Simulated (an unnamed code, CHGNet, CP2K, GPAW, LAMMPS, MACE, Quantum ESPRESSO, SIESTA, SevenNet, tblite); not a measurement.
# GPAW runs on water on Al(100) at 300 K (96 atoms), part 2 of 2

Wanted: GPAW inputs and outputs for water on Al(100) at 300 K (96 atoms), checked against a plane-wave reference.

Program: GPAW 26.7.0; the method stands at each step. Banners, paths, timers and routine set-up lines are dropped from the logs unmarked, and long logs keep their key lines alone; longer cuts are marked.

So far. Step 3 (PBE, LCAO dzp, h 0.18 Å, other mixer settings): Against the first run (57 %), the force difference from the reference is 57 %: another solver or mixer reaches the same state. Step 4 (PBE, LCAO szp(dzp), h 0.18 Å): Against the first run (57 %), the force difference from the reference is 227 %, with 664 basis functions against 928: the smaller basis costs accuracy.

## Step 5: revPBE, LCAO dzp, h 0.18 Å

Method: Kohn-Sham DFT, revPBE, PAW, atomic orbitals (dzp).

File run.py:

```python
import numpy as np
from ase.io import read
from gpaw import GPAW, FermiDirac
from ase.parallel import parprint as print

atoms = read("structure.xyz")
atoms.calc = GPAW(
    mode="lcao",
    basis="dzp",
    h=0.18,
    xc="revPBE",
    kpts={"size": (1, 1, 1), "gamma": True},
    occupations=FermiDirac(0.05),
    maxiter=200,
    symmetry={"point_group": False},
    txt="gpaw.txt",
)
energy = atoms.get_potential_energy(force_consistent=True)
forces = atoms.get_forces()
print(f"energy {energy:.6f} eV")
print("forces (eV/A)")
for i, (a, f) in enumerate(zip(atoms, forces)):
    print(f"{i:4d} {a.symbol:2s} {f[0]:10.5f} {f[1]:10.5f} {f[2]:10.5f}")
print(f"Fermi level {atoms.calc.get_fermi_level():.4f} eV")
for k in range(len(atoms.calc.get_ibz_k_points())):
    for s in range(atoms.calc.get_number_of_spins()):
        e = atoms.calc.get_eigenvalues(kpt=k, spin=s)
        n = np.searchsorted(e, atoms.calc.get_fermi_level())
        print(f"k {k} spin {s} levels about the Fermi level:", np.round(e[max(n - 6, 0):n], 4).tolist(), "|", np.round(e[n:n + 6], 4).tolist())
```

File structure.xyz:

```xyz
96
Lattice="8.59135 0.00000 0.00000 0.00000 8.59135 0.00000 0.00000 0.00000 16.80510" Properties=species:S:1:pos:R:3 pbc="T T T"
[... 96 atom lines left out: the same atoms as in the first run ...]
```

Launch:

```sh
$ OMP_NUM_THREADS=1 mpirun -np 2 gpaw python run.py > output.txt
```

Output:

```text
energy -370.276159 eV
forces (eV/A)
   0 Al   -0.07961   -0.04604    1.24579
   1 Al    0.02926   -0.20180    1.32930
   2 Al    0.15503   -0.24956    1.28579
   3 Al    0.00116    0.05611    1.35426
   4 Al   -0.09092   -0.04352    1.41838
   5 Al    0.07605    0.20364    1.42094
[...]
93 O     0.15995    0.71836    0.56683
  94 H     0.23987   -0.31525   -0.34293
  95 H    -0.61059   -0.15751    0.05003
Fermi level 3.7860 eV
k 0 spin 0 levels about the Fermi level: [3.4391, 3.4553, 3.6244, 3.6307, 3.6381, 3.6461] | [3.8167, 3.8478, 3.8681, 3.8741, 3.8792, 3.8896]
```

gpaw.txt:

```text
Input parameters:
  mode=LCAO(),
  basis={'default': 'dzp'},
  h=0.18,
  kpts=MonkhorstPack(size=(1, 1, 1), gamma=True),
  maxiter=200,
  occupations=Occupations(name='fermi-dirac', width=0.05, fixmagmom=False),
[... lines left out ...]
  Fermi-Dirac:
[... lines left out ...]
convergence criteria:
- Maximum [total energy] change in last 3 cyles: 0.0005 eV / valence electron
[... lines left out ...]
Converged in 19 steps
[... lines left out ...]
  Free energy:    -370.276159
[... lines left out ...]
Fermi level: 3.786
[... lines left out ...]
|        ... |               |           |
|        125 |         3.285 |     2.000 |
|        126 |         3.373 |     1.999 |
[...]
|        140 |         3.975 |     0.045 |
|        ... |               |           |
|        164 |         7.148 |     0.000 |
Gap: 0.171 eV
Transition (v -> c):
  (s=0, k=0, n=132, [0.00, 0.00, 0.00]) -> (s=0, k=0, n=133, [0.00, 0.00, 0.00])
No difference between direct/indirect transitions
```

Compared with the plane-wave run:

| Quantity | Value |
| --- | --- |
| r.m.s. force component | 0.4701 eV/Å |
| r.m.s. difference of force components | 260.4 meV/Å |
| longest difference of force vectors | 774.8 meV/Å |
| force difference over r.m.s. force | 48.76 % |
| slope of forces against the reference's | 0.7687 |
| correlation of force components | 0.8731 |

Against the first run (57 %), the force difference from the reference is 49 %; another functional landing nearer a PBE reference means that errors partly cancel.

## Step 6: The ladder

Differences are against the plane-wave reference, forces as r.m.s. over components; share is that over the reference's r.m.s. force, slope the least-squares factor from reference forces to these. Total energies of different programs have different zeros and aren't compared.

| run | Δ force, r.m.s. (meV/Å) | share (%) | slope |
| --- | --- | --- | --- |
| reference | - | - | - |
| GPAW PBE, LCAO dzp, h 0.18 Å | 302 | 56.6 | 0.699 |
| GPAW PBE, LCAO dzp, h 0.18 Å, other mixer settings | 303 | 56.8 | 0.699 |
| GPAW PBE, LCAO szp(dzp), h 0.18 Å (coarse) | 1211 | 227 | -0.189 |
| GPAW revPBE, LCAO dzp, h 0.18 Å | 260 | 48.8 | 0.769 |

Rows marked coarse were listed beforehand as settings not expected to be converged; some can still land near the reference.

Within one program, basis, potentials and functional, energies share a zero. Each run against its twin at the usual cutoff or grid and solver:

| run | twin | Δ energy (meV/atom) | Δ force, r.m.s. (meV/Å) |
| --- | --- | --- | --- |
| GPAW PBE, LCAO dzp, h 0.18 Å, other mixer settings | LCAO dzp, h 0.18 Å | 0 | 1.66 |

## Step 7: Summary of results

| Property | Result |
| --- | --- |
| nearest in forces | GPAW revPBE, LCAO dzp, h 0.18 Å, 49 % |

The PBE runs in local orbitals, coarse settings apart, differ by 57 % in each run; basis, grid and potentials can all enter, and differences of this size make the forces unusable. Rows with another functional or a dispersion term differ by 49 % (GPAW revPBE, LCAO dzp, h 0.18 Å), which mixes the change of model with differences of basis and potentials. Runs with settings chosen to be coarse differ by 227 % (GPAW PBE, LCAO szp(dzp), h 0.18 Å), their programs' other errors included. In GPAW PBE, LCAO dzp, h 0.18 Å the difference has nearly one length on every H (0.60 eV/Å) and points along its bond, outwards: this method prefers longer bonds, and stiff bonds to hydrogen turn a small shift into a large force. With short bonds to hydrogen, sets of potentials differ among themselves by several per cent in forces even at converged cutoffs, so the reference isn't exact here either. The network of contacts between molecules at the start is that of the classical potential that made the cell, and needn't be the one that DFT or experiment would give. The reference's PBE has no dispersion term, which matters for the binding between molecules or layers. The electronic-structure runs sample only Γ, in a cell whose shortest periodic width is 9 Å, which is coarse for a cell with partly filled levels.

[Also dropped from logs without a mark: logging warnings of Python, and SIESTA's first energy breakdown and zero terms.]

[Logs are printed without paths, hosts, clocks, repeated set-up lines and the standing remarks that a program may print on its own settings, such as how far it seeks lower states.]

[Hosts, paths, dates, database ids (printed as entryN), source tags and the programs' standing remarks are cut or masked in the printed files.]

[This study's Quantum ESPRESSO runs used version 7.5.]
